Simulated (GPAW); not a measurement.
# Core-hole calculation of the Mo L₃ edge in Si2Mo (I4/mmm), part 2 of 3

What does one-electron theory with a core hole give for the Mo L₃ edge of Si2Mo (I4/mmm)?

GPAW 26.7.0; X-ray absorption from dipole matrix elements to empty bands, plane-wave PAW PBE.

So far. Step 2 (Ground state of the crystal): The mesh shows no gap, so the system is treated as a metal and the core electron is put at the Fermi level (neutral cell). Step 3 (Spectrum without a core hole, Mo atom 1): Main maxima below 30 eV (height): 2.2 eV (2.60) and 19.6 eV (0.53). At an L edge the dipole rule selects empty d (and weakly s) states on the absorber, and the strong line at the onset measures the empty part of its d band.

The database entry behind the starting cell is an old determination (1927), so it need not match the best structure at ambient conditions.

## Step 5: Spectrum with XCH, Mo atom 1

The holes are 6.4 Å apart. In GPAW the data set carries the hole's charge, so charge=0 means a charged cell and charge=-1 a neutral one. The excited electron is kept in the cell, where it fills the lowest empty states and screens the hole. After the field has converged, empty bands are computed with the density fixed and the dipole matrix elements are summed.

Input file xas.py:

```python
import numpy as np
from ase import Atoms
from ase.parallel import parprint, paropen
from gpaw import GPAW, PW, FermiDirac, Mixer, MixerDif, setup_paths
from gpaw.test import gen
setup_paths.insert(0, '.')
gen('Mo', name='fch2p', xcname='PBE', corehole=(2, 1, 1), write_xml=True)
from gpaw.mpi import world
world.barrier()

atoms = Atoms('Mo5Si10',
    cell=[[1.6, 4.8, -3.9305],
     [4.8, -1.6, -3.9305],
     [-1.6, -4.8, -3.9305]],
    scaled_positions=[[0, 0, 0],
     [0.2, 0.4, 0.4],
     [0.6, 0.2, 0.2],
     [0.4, 0.8, 0.8],
     [0.8, 0.6, 0.6],
     [0.333, 0, 0.333],
     [0.533, 0.4, 0.733],
     [0.933, 0.2, 0.533],
     [0.733, 0.8, 0.133],
     [0.133, 0.6, 0.933],
     [0.667, 0, 0.667],
     [0.867, 0.4, 0.067],
     [0.267, 0.2, 0.867],
     [0.067, 0.8, 0.467],
     [0.467, 0.6, 0.267]],
    pbc=True)
atoms.calc = calc = GPAW(legacy_gpaw=True, mode=PW(430, force_complex_dtype=True), xc='PBE', setups={0: 'fch2p'},
    kpts={'size': (5, 5, 5), 'gamma': True}, occupations=FermiDirac(0.1),
    charge=-1, mixer=Mixer(0.1, 5, 50), maxiter=150,
    convergence={'density': 0.0001, 'eigenstates': 1e-6}, txt='scf.txt')
energy = atoms.get_potential_energy() + calc.get_reference_energy()
ef = calc.get_fermi_level()
out = dict(energy=energy, fermi=ef, forces=atoms.get_forces().tolist())
parprint(f'all-electron energy {energy:.4f} eV, Fermi level {ef:.4f} eV')
ev = np.array([[calc.get_eigenvalues(k, s) for k in range(len(calc.get_ibz_k_points()))] for s in range(calc.get_number_of_spins())])
out['homo'], out['lumo'], out['counts'] = ev[ev < ef].max(), ev[ev > ef].min(), sorted(set((ev < ef).sum((0, 2)).tolist()))
out['filled'] = (ev[:, 0] < ef).sum(1).tolist()

from ase.units import Ha
from gpaw.xas import dipole_matrix_elements
nb = int(calc.get_number_of_electrons() / 2) + 147
top, nb = nb, nb + 8 + nb // 12
nscf = calc.fixed_density(kpts={'size': (5, 5, 5), 'gamma': True}, nbands=nb,
    convergence={'bands': top, 'eigenstates': 5e-3}, maxiter=60, txt='nscf.txt')
cell = atoms.cell.array
ops = [cell.T @ U.T @ np.linalg.inv(cell.T) for U in nscf.wfs.kd.symmetry.op_scc]
E = np.arange(-6, 34, 0.1)
fwhm = np.interp(E, [4, 25], [1.78, 3.5])
Y, X, zero, highest = 0, 0, 1e9, 1e9
for spin in range(nscf.get_number_of_spins()):
    wfs = nscf.wfs
    mine = wfs.bd.get_slice()  # this rank's bands
    A = dipole_matrix_elements(wfs.setups[0])
    eps = np.zeros((wfs.kd.nibzkpts, nb))
    d = np.zeros((3, A.shape[1], wfs.kd.nibzkpts, nb), complex)
    for kpt in wfs.kpt_u:
        if kpt.s == spin and 0 in kpt.P_ani:
            eps[kpt.k, mine] = kpt.eps_n * Ha
            d[:, :, kpt.k, mine] = (kpt.weight * wfs.nspins / 2) ** 0.5 * np.inner(A, kpt.P_ani[0])
    world.sum(eps)
    world.sum(d)
    T = np.einsum('amkn,bmkn->abkn', d, d.conj()).real
    T = sum(np.einsum('ai,ijkn,bj->abkn', R, T, R) for R in ops) / len(ops)
    empty = eps > ef
    zero, highest = min(zero, eps[empty].min()), min(highest, eps[:, top - 1].min())
    lines = [(eps, T, empty)] if spin == 0 else lines + [(eps, T, empty)]
for eps, T, empty in lines:
    f = np.einsum('aakn->akn', T).reshape(3, -1)
    x = eps.ravel() - zero
    w = np.interp(x, E, fwhm) / 2.35482
    g = np.exp(-0.5 * ((E[:, None] - x) / w) ** 2) / (w * (2 * np.pi) ** 0.5)
    Y = Y + (f * empty.ravel()) @ g.T
    X = X + (f * ~empty.ravel()) @ g.T
out.update(E=E.round(2).tolist(), xas=Y.tolist(), xes=X.tolist(), zero=zero, valid=highest - zero, nk=len(eps), nb=nb)
for i in range(0, len(E), 10):
    parprint(f'{E[i]:7.2f}', *(f'{v:10.3e}' for v in Y[:, i]))
import json
with paropen('out.json', 'w') as f:
    json.dump(out, f)
```

Run with:

```sh
OMP_NUM_THREADS=1 mpirun -n 4 gpaw python xas.py
```

Numbers of over 12 decimals in the logs are rounded to 6 here.

The program printed:

```text
Input parameters:
  charge: -1
  convergence: {density: 0.0001,
                eigenstates: 1e-06}
  kpts: {gamma: True,
         size: (5, 5, 5)}
  maxiter: 150
  mixer: {backend: pulay,
          beta: 0.1,
          method: separate,
          nmaxold: 5,
          weight: 50}
  mode: {ecut: 430.0,
         force_complex_dtype: True,
         name: pw}
  occupations: {fixmagmom: False,
                name: fermi-dirac,
                width: 0.1}
  setups: {0: fch2p}
  xc: PBE

Initialize ...

[... PAW data sets ...]

Reference energy: -626979.099269  # eV

Spin-paired calculation

[... convergence settings ...]
Symmetries present (total): 8
  [... symmetry matrices ...]

125 k-points: 5 x 5 x 5 Monkhorst-Pack grid
21 k-points in the irreducible part of the Brillouin zone
       k-points in crystal coordinates                weights
   0:     0.00000000    0.00000000    0.00000000          1/125
   1:     0.20000000    0.00000000   -0.20000000          4/125
   2:     0.20000000    0.20000000   -0.20000000          4/125
   3:     0.20000000    0.20000000    0.00000000          8/125
   4:     0.20000000    0.20000000    0.20000000          2/125
   5:     0.40000000   -0.20000000   -0.40000000          4/125
   6:     0.40000000   -0.20000000    0.00000000          8/125
   7:     0.40000000   -0.20000000    0.20000000          8/125
   8:     0.40000000    0.00000000   -0.40000000          4/125
   9:     0.40000000    0.00000000   -0.20000000          8/125
          ...
  20:     0.40000000    0.40000000    0.40000000          2/125

Wave functions: Plane wave expansion
  Cutoff energy: 430.000 eV
  Number of coefficients (min, max): 4056, 4101
  Pulay-stress correction: 0.000000 eV/Ang^3 (de/decut=0.000000)
  Using FFTW library
  Wavefunction extrapolation:
    Improved wavefunction reuse through dual PAW basis

Occupation numbers: Fermi-Dirac:
  width: 0.1000  # eV

Eigensolver
   Davidson(niter=2)

Densities:
  Coarse grid: 32*32*32 grid
  Fine grid: 64*64*64 grid
  Total Charge: 0.000000

Density mixing:
  Method: separate
  Backend: pulay
  Linear mixing parameter: 0.1
  old densities: 5
  Width of damping distribution: 1.1
  Damping of long wavelength oscillations: 50

[... Hamiltonian set-up ...]
Number of atoms: 15
Number of atomic orbitals: 105
Number of bands in calculation: 71
Number of valence electrons: 111
Bands to converge: occupied

... initialized

Initializing position-dependent things.

Density initialized from atomic densities
Creating initial wave functions:
  71 bands from LCAO basis set

          Mo

          Si
               Mo   Si
             Mo
          Si      Si
               Si      Si
        Si      Si
             Si
                  Mo
           Si   Mo

Atomic positions and initial magnetic moments

Positions:
   0 Mo     0.000000    0.000000    0.000000    ( 0.0000,  0.0000,  0.0000)
   1 Mo     1.600000   -1.600000   -3.930500    ( 0.0000,  0.0000,  0.0000)
   2 Mo     1.600000    1.600000   -3.930500    ( 0.0000,  0.0000,  0.0000)
   3 Mo     3.200000   -3.200000   -7.861000    ( 0.0000,  0.0000,  0.0000)
   4 Mo     3.200000    0.000000   -7.861000    ( 0.0000,  0.0000,  0.0000)
   5 Si    -0.000000    0.000000   -2.617713    ( 0.0000,  0.0000,  0.0000)
   6 Si     1.600000   -1.600000   -6.548213    ( 0.0000,  0.0000,  0.0000)
[...]
12 Si    -0.000000   -3.200000   -5.243287    ( 0.0000,  0.0000,  0.0000)
  13 Si     3.200000   -3.200000   -5.243287    ( 0.0000,  0.0000,  0.0000)
  14 Si     3.200000    0.000000   -5.243287    ( 0.0000,  0.0000,  0.0000)

Unit cell:
           periodic     x           y           z      points  spacing
  1. axis:    yes    1.600000    4.800000   -3.930500    32     0.1654
  2. axis:    yes    4.800000   -1.600000   -3.930500    32     0.1581
  3. axis:    yes   -1.600000   -4.800000   -3.930500    32     0.1654

  Lengths:   6.406936   6.406936   6.406936
  Angles:   67.892069 104.317501  67.892069

Effective grid spacing dv^(1/3) = 0.1831

iter:   1  -136.576440
iter:   2  -128.562166   -0.43  -1.05
iter:   3  -126.526733   -0.77  -1.16
iter:   4  -126.067921   -1.23  -1.25
iter:   5  -126.265582   -1.61  -1.35
iter:   6  -125.865339   -2.00  -1.70
iter:   7  -126.215180   -1.25  -1.98
iter:   8  -125.864963   -2.32  -1.84
iter:   9  -125.848059   -2.17  -2.36
iter:  10  -125.861305c  -2.81  -2.57
iter:  11  -125.845486c  -3.77  -2.50
iter:  12  -125.842714c  -3.73  -2.82
iter:  13  -125.843454c  -5.39  -3.18
iter:  14  -125.842295c  -4.06  -3.07
iter:  15  -125.842385c  -4.65  -3.66
iter:  16  -125.842344c  -5.35  -3.65
iter:  17  -125.842331c  -6.94c -4.17c

Converged after 17 iterations.

Dipole moment: (0.000000, -0.000000, 0.000000) |e|*Ang

Energy contributions relative to reference atoms: (reference = -626979.099269)

Kinetic:        +10.244417
Potential:      -12.946128
External:        +0.000000
XC:            -121.236674
Entropy (-ST):   -0.108398
Local:           -1.849747
SIC:             +0.000000
--------------------------
Free energy:   -125.896530
Extrapolated:  -125.842331

Showing only first 2 kpts
 Kpt  Band  Eigenvalues  Occupancy
  0    53     10.82482    2.00000
  0    54     12.18225    1.54427
  0    55     12.57206    0.12861
  0    56     13.07503    0.00090

  1    53     11.42897    1.99968
  1    54     11.53526    1.99909
  1    55     12.16974    1.58679
[...]
Fermi level: 12.30429

No gap
No difference between direct/indirect transitions

Forces in eV/Ang:
  0 Mo    0.00000    0.00000    0.00000
  1 Mo    0.06294    0.18046    0.00000
  2 Mo   -0.18046    0.06294    0.00000
  3 Mo    0.18046   -0.06294    0.00000
  4 Mo   -0.06294   -0.18046    0.00000
  5 Si    0.00000   -0.00000   -0.22893
  6 Si    0.02441   -0.00550   -0.20951
[...]
12 Si    0.00550    0.02441    0.20951
 13 Si   -0.00550   -0.02441    0.20951
 14 Si   -0.02441    0.00550    0.20951
Scalar-relativistic atomic PBE calculation for Mo (Molybdenum, Z=42)
Core hole in 2p state (2p occupation: 5.0)
750 radial gridpoints.
|------------------------------------------------|
|------------------------------------------------|
[... the atom generator's iteration count ...]

Energy contributions:
-------------------------
Kinetic:    +4075.438731
XC:          -119.209936
Potential:  -7909.697617
-------------------------
Total:      -3953.468822

state      eigenvalue         ekin         rmax
-----------------------------------------------
1s^2.0 :  -733.906869   924.517908        0.023
2s^2.0 :  -106.400865   190.089731        0.129
2p^5.0 :   -95.964611   182.967324        0.103
3s^2.0 :   -18.866155    51.329851        0.378
3p^6.0 :   -15.332986    47.793629        0.370
3d^10.0:    -9.551490    43.130521        0.312
4s^2.0 :    -2.900268    11.909939        0.962
4p^6.0 :    -1.916661     9.786804        1.032
4d^5.0 :    -0.527519     5.302466        1.260
5s^1.0 :    -0.410285     1.607119        2.657
5p^0.0 :    -0.250231     0.991283        3.289
-----------------------------------------------
(units: Bohr and Hartree)

Generating PAW setup
Kinetic energy of the core from tauc = 4043.606873
Cutoffs:
rc(s)=2.340
rc(p)=2.450
rc(d)=2.450
rc(vbar)=2.340
rc(comp)=2.270
rc(nct)=2.450

Kinetic energy of the core states: 3964.778581
Charge: 1.0
Core electrons: 27.0
Valence electrons: 14.0
Pseudo-core charge: 0.000160
Shape function alpha=1.941
Pseudo-electron charge 6.114097
state    eigenvalue         norm
--------------------------------
4s(2) :    -2.900268     0.422828
5s(1) :    -0.410285     0.981063
4p(6) :    -1.916661     0.274419
5p(0) :    -0.250231     0.975993
4d(5) :    -0.527519     0.528141
*d    :     0.472481
--------------------------------

Diagonalizing with gridspacing h=0.050

state   all-electron     PAW
-------------------------------
4s:      -2.900268    -2.900927
4p:      -1.916661    -1.917897
4d:      -0.527519    -0.529399
*f:                   -0.027809
-------------------------------
all-electron energy -627104.9416 eV, Fermi level 12.3043 eV
[...]
31.00  6.930e-06  6.930e-06  8.280e-06
  32.00  6.989e-06  6.989e-06  8.603e-06
  33.00  6.789e-06  6.789e-06  8.308e-06
```

The job ended after 85 s (4 MPI ranks of Intel Xeon 6975P-C (Granite Rapids), shared host; peak memory 0.49 GiB).

The Mo L₃ spectrum, Mo atom 1, excited-electron core hole (neutral cell) (energy from the lowest empty level; intensity scaled to a mean of 1 over the first 20 eV; polarised curves are means over the symmetry-equivalent atoms):

| E (eV) | isotropic | ε ⊥ c | ε ∥ c |
| --- | --- | --- | --- |
| -2.0 | 0.01 | 0.01 | 0.01 |
| -1.5 | 0.06 | 0.06 | 0.05 |
| -1.0 | 0.23 | 0.25 | 0.20 |
| -0.5 | 0.67 | 0.72 | 0.57 |
| 0.0 | 1.39 | 1.49 | 1.20 |
| 0.5 | 2.23 | 2.34 | 2.02 |
| 1.0 | 2.85 | 2.90 | 2.75 |
| 1.5 | 2.96 | 2.92 | 3.05 |
| 2.0 | 2.70 | 2.61 | 2.87 |
| 2.5 | 2.34 | 2.26 | 2.49 |
| 3.0 | 2.07 | 2.01 | 2.20 |
| 3.5 | 1.85 | 1.77 | 2.01 |
| 4.0 | 1.62 | 1.54 | 1.76 |
| 4.5 | 1.40 | 1.36 | 1.46 |
| 5.0 | 1.23 | 1.24 | 1.19 |
| 5.5 | 1.10 | 1.14 | 1.03 |
| 6.0 | 0.99 | 1.02 | 0.94 |
| 6.5 | 0.90 | 0.90 | 0.89 |
| 7.0 | 0.82 | 0.79 | 0.86 |
| 7.5 | 0.76 | 0.72 | 0.83 |
| 8.0 | 0.72 | 0.68 | 0.80 |
| 8.5 | 0.70 | 0.66 | 0.78 |
| 9.0 | 0.67 | 0.64 | 0.74 |
| 9.5 | 0.64 | 0.62 | 0.68 |
| 10.0 | 0.61 | 0.60 | 0.63 |
| 10.5 | 0.59 | 0.59 | 0.58 |
| 11.0 | 0.57 | 0.59 | 0.54 |
| 11.5 | 0.57 | 0.60 | 0.51 |
| 12.0 | 0.58 | 0.62 | 0.51 |
| 12.5 | 0.59 | 0.63 | 0.52 |
| 13.0 | 0.59 | 0.62 | 0.53 |
| 13.5 | 0.56 | 0.57 | 0.52 |
| 14.0 | 0.51 | 0.51 | 0.50 |
| 14.5 | 0.46 | 0.45 | 0.48 |
| 15.0 | 0.43 | 0.41 | 0.46 |
| 15.5 | 0.42 | 0.39 | 0.47 |
| 16.0 | 0.43 | 0.39 | 0.49 |
| 16.5 | 0.45 | 0.41 | 0.51 |
| 17.0 | 0.47 | 0.44 | 0.52 |
| 17.5 | 0.49 | 0.48 | 0.52 |
| 18.0 | 0.51 | 0.51 | 0.51 |
| 18.5 | 0.53 | 0.55 | 0.49 |
| 19.0 | 0.54 | 0.57 | 0.47 |
| 19.5 | 0.54 | 0.58 | 0.46 |
| 20.0 | 0.52 | 0.56 | 0.44 |
| 20.5 | 0.49 | 0.53 | 0.42 |
| 21.0 | 0.46 | 0.49 | 0.41 |
| 21.5 | 0.43 | 0.45 | 0.39 |
| 22.0 | 0.41 | 0.42 | 0.38 |
| 22.5 | 0.39 | 0.40 | 0.36 |
| 23.0 | 0.37 | 0.39 | 0.34 |
| 23.5 | 0.36 | 0.38 | 0.33 |
| 24.0 | 0.35 | 0.37 | 0.32 |
| 24.5 | 0.34 | 0.36 | 0.31 |
| 25.0 | 0.34 | 0.35 | 0.31 |
| 25.5 | 0.34 | 0.35 | 0.32 |
| 26.0 | 0.34 | 0.35 | 0.32 |
| 26.5 | 0.34 | 0.35 | 0.33 |
| 27.0 | 0.35 | 0.35 | 0.35 |
| 27.5 | 0.36 | 0.36 | 0.37 |
| 28.0 | 0.38 | 0.38 | 0.39 |
| 28.5 | 0.40 | 0.39 | 0.42 |
| 29.0 | 0.42 | 0.41 | 0.45 |
| 29.5 | 0.45 | 0.43 | 0.48 |
| 30.0 | 0.47 | 0.45 | 0.51 |
| 30.5 | 0.49 | 0.47 | 0.55 |
| 31.0 | 0.51 | 0.48 | 0.57 |
| 31.5 | 0.52 | 0.48 | 0.59 |

Main maxima below 30 eV (height): 1.4 eV (2.99) and 19.2 eV (0.54). 

## Step 6: Spectrum with FCH, Mo atom 1

The holes are 6.4 Å apart. In GPAW the data set carries the hole's charge, so charge=0 means a charged cell and charge=-1 a neutral one. The excited electron is left out and a uniform background balances the charge. After the field has converged, empty bands are computed with the density fixed and the dipole matrix elements are summed.

Changed against the first core-hole run: core hole to FCH.

xas.py: that of step 5 with these lines changed.

```diff
@@ -32,3 +32,3 @@
     kpts={'size': (5, 5, 5), 'gamma': True}, occupations=FermiDirac(0.1),
-    charge=-1, mixer=Mixer(0.1, 5, 50), maxiter=150,
+    charge=0, mixer=Mixer(0.1, 5, 50), maxiter=150,
     convergence={'density': 0.0001, 'eigenstates': 1e-6}, txt='scf.txt')
```

The program printed:

```text
Input parameters:
  convergence: {density: 0.0001,
                eigenstates: 1e-06}
  kpts: {gamma: True,
         size: (5, 5, 5)}
  maxiter: 150
  mixer: {backend: pulay,
          beta: 0.1,
          method: separate,
          nmaxold: 5,
          weight: 50}
  mode: {ecut: 430.0,
         force_complex_dtype: True,
         name: pw}
  occupations: {fixmagmom: False,
                name: fermi-dirac,
[...]
*d    :     0.472481
--------------------------------

Diagonalizing with gridspacing h=0.050

state   all-electron     PAW
-------------------------------
4s:      -2.900268    -2.900927
4p:      -1.916661    -1.917897
4d:      -0.527519    -0.529399
*f:                   -0.027809
-------------------------------
all-electron energy -627117.0951 eV, Fermi level 11.8766 eV
[...]
32.00  6.995e-06  6.995e-06  8.549e-06
  33.00  6.854e-06  6.854e-06  8.446e-06
[key lines of the parts left out:]
Converged after 18 iterations.
Dipole moment: (0.000000, 0.000000, 0.000000) |e|*Ang
Free energy:   -138.023491
Fermi level: 11.87664
```

Elapsed: 85 s, on 4 MPI ranks; peak memory 0.5 GiB.

| E (eV) | first run | this run |
| --- | --- | --- |
| -2.0 | 0.01 | 0.01 |
| -1.0 | 0.23 | 0.17 |
| 0.0 | 1.39 | 1.12 |
| 1.0 | 2.85 | 2.60 |
| 2.0 | 2.70 | 2.82 |
| 3.0 | 2.07 | 2.16 |
| 4.0 | 1.62 | 1.72 |
| 5.0 | 1.23 | 1.29 |
| 6.0 | 0.99 | 1.03 |
| 7.0 | 0.82 | 0.84 |
| 8.0 | 0.72 | 0.72 |
| 9.0 | 0.67 | 0.67 |
| 10.0 | 0.61 | 0.61 |
| 11.0 | 0.57 | 0.57 |
| 12.0 | 0.58 | 0.56 |
| 13.0 | 0.59 | 0.58 |
| 14.0 | 0.51 | 0.53 |
| 15.0 | 0.43 | 0.44 |
| 16.0 | 0.43 | 0.41 |
| 17.0 | 0.47 | 0.44 |
| 18.0 | 0.51 | 0.49 |
| 19.0 | 0.54 | 0.52 |
| 20.0 | 0.52 | 0.52 |
| 21.0 | 0.46 | 0.48 |
| 22.0 | 0.41 | 0.42 |
| 23.0 | 0.37 | 0.38 |
| 24.0 | 0.35 | 0.35 |
| 25.0 | 0.34 | 0.34 |
| 26.0 | 0.34 | 0.33 |
| 27.0 | 0.35 | 0.34 |
| 28.0 | 0.38 | 0.36 |
| 29.0 | 0.42 | 0.40 |
| 30.0 | 0.47 | 0.45 |
| 31.0 | 0.51 | 0.49 |

Against the first run the r.m.s. difference is 7 %. The highest intensity below 24 eV goes from 1.4 eV (2.99) to 1.6 eV (2.95).

The photon energy of the zero moves by -0.14 eV.

## Step 7: Supercell without a hole, the energy reference

The cutoff changes for the next run, so it gets a reference energy of its own.

Input file scf.py:

```python
import numpy as np
from ase import Atoms
from ase.parallel import parprint, paropen
from gpaw import GPAW, PW, FermiDirac, Mixer, MixerDif, setup_paths
from gpaw.test import gen
setup_paths.insert(0, '.')
gen('Mo', name='nch2p', xcname='PBE', corehole=(2, 1, 0), write_xml=True)
from gpaw.mpi import world
world.barrier()

atoms = Atoms('Mo5Si10',
    cell=[[1.6, 4.8, -3.9305],
     [4.8, -1.6, -3.9305],
     [-1.6, -4.8, -3.9305]],
    scaled_positions=[[0, 0, 0],
     [0.2, 0.4, 0.4],
     [0.6, 0.2, 0.2],
     [0.4, 0.8, 0.8],
     [0.8, 0.6, 0.6],
     [0.333, 0, 0.333],
     [0.533, 0.4, 0.733],
     [0.933, 0.2, 0.533],
     [0.733, 0.8, 0.133],
     [0.133, 0.6, 0.933],
     [0.667, 0, 0.667],
     [0.867, 0.4, 0.067],
     [0.267, 0.2, 0.867],
     [0.067, 0.8, 0.467],
     [0.467, 0.6, 0.267]],
    pbc=True)
atoms.calc = calc = GPAW(legacy_gpaw=True, mode=PW(600, force_complex_dtype=True), xc='PBE', setups={0: 'nch2p'},
    kpts={'size': (5, 5, 5), 'gamma': True}, occupations=FermiDirac(0.1),
    charge=0, mixer=Mixer(0.1, 5, 50), maxiter=150,
    convergence={'density': 0.0001, 'eigenstates': 1e-6}, txt='scf.txt')
energy = atoms.get_potential_energy() + calc.get_reference_energy()
ef = calc.get_fermi_level()
out = dict(energy=energy, fermi=ef, forces=atoms.get_forces().tolist())
parprint(f'all-electron energy {energy:.4f} eV, Fermi level {ef:.4f} eV')
ev = np.array([[calc.get_eigenvalues(k, s) for k in range(len(calc.get_ibz_k_points()))] for s in range(calc.get_number_of_spins())])
out['homo'], out['lumo'], out['counts'] = ev[ev < ef].max(), ev[ev > ef].min(), sorted(set((ev < ef).sum((0, 2)).tolist()))
out['filled'] = (ev[:, 0] < ef).sum(1).tolist()
import json
with paropen('out.json', 'w') as f:
    json.dump(out, f)
```

Run with:

```sh
OMP_NUM_THREADS=1 mpirun -n 4 gpaw python scf.py
```

The program printed:

```text
Input parameters:
  convergence: {density: 0.0001,
                eigenstates: 1e-06}
  kpts: {gamma: True,
         size: (5, 5, 5)}
  maxiter: 150
  mixer: {backend: pulay,
          beta: 0.1,
          method: separate,
          nmaxold: 5,
          weight: 50}
  mode: {ecut: 600.0,
         force_complex_dtype: True,
         name: pw}
  occupations: {fixmagmom: False,
                name: fermi-dirac,
[...]
5s(1) :    -0.150085     0.978120
4p(6) :    -1.414509     0.335875
5p(0) :    -0.038372     0.985136
4d(5) :    -0.137943     0.661676
*d    :     0.862057
--------------------------------

Diagonalizing with gridspacing h=0.050

state   all-electron     PAW
-------------------------------
4s:      -2.363253    -2.363925
4p:      -1.414509    -1.415820
4d:      -0.137943    -0.139490
*f:                    0.064731
-------------------------------
all-electron energy -629651.3680 eV, Fermi level 12.1328 eV
[key lines of the parts left out:]
Converged after 19 iterations.
Dipole moment: (0.000000, 0.000000, 0.000000) |e|*Ang
Free energy:   -117.588603
Fermi level: 12.13277
```

It took 62 s on 4 MPI ranks; peak memory 0.43 GiB; 4.1 min of CPU time.

Reference energy: -629651.368 eV with the cores included.

(Part 2 of 3 ends here.)

[Banner, clock and machine lines of the logs are left out without a mark of their own.]

[Logs are printed without paths, hosts, clocks, repeated set-up lines and the standing remarks that a program may print on its own settings, such as how far it seeks lower states.]

[Hosts, paths, dates, database ids (printed as entryN), source tags and the programs' standing remarks are cut or masked in the printed files.]

[Lists of maxima count a maximum above −3 eV only where it reaches 4 % of the highest in the window and stands out from its surroundings by 2 % of it (1.5 % where it reaches 55 %); shoulders and weaker maxima are passed over, and of the rest the first, up to two pre-edge ones and the few strongest are named.]
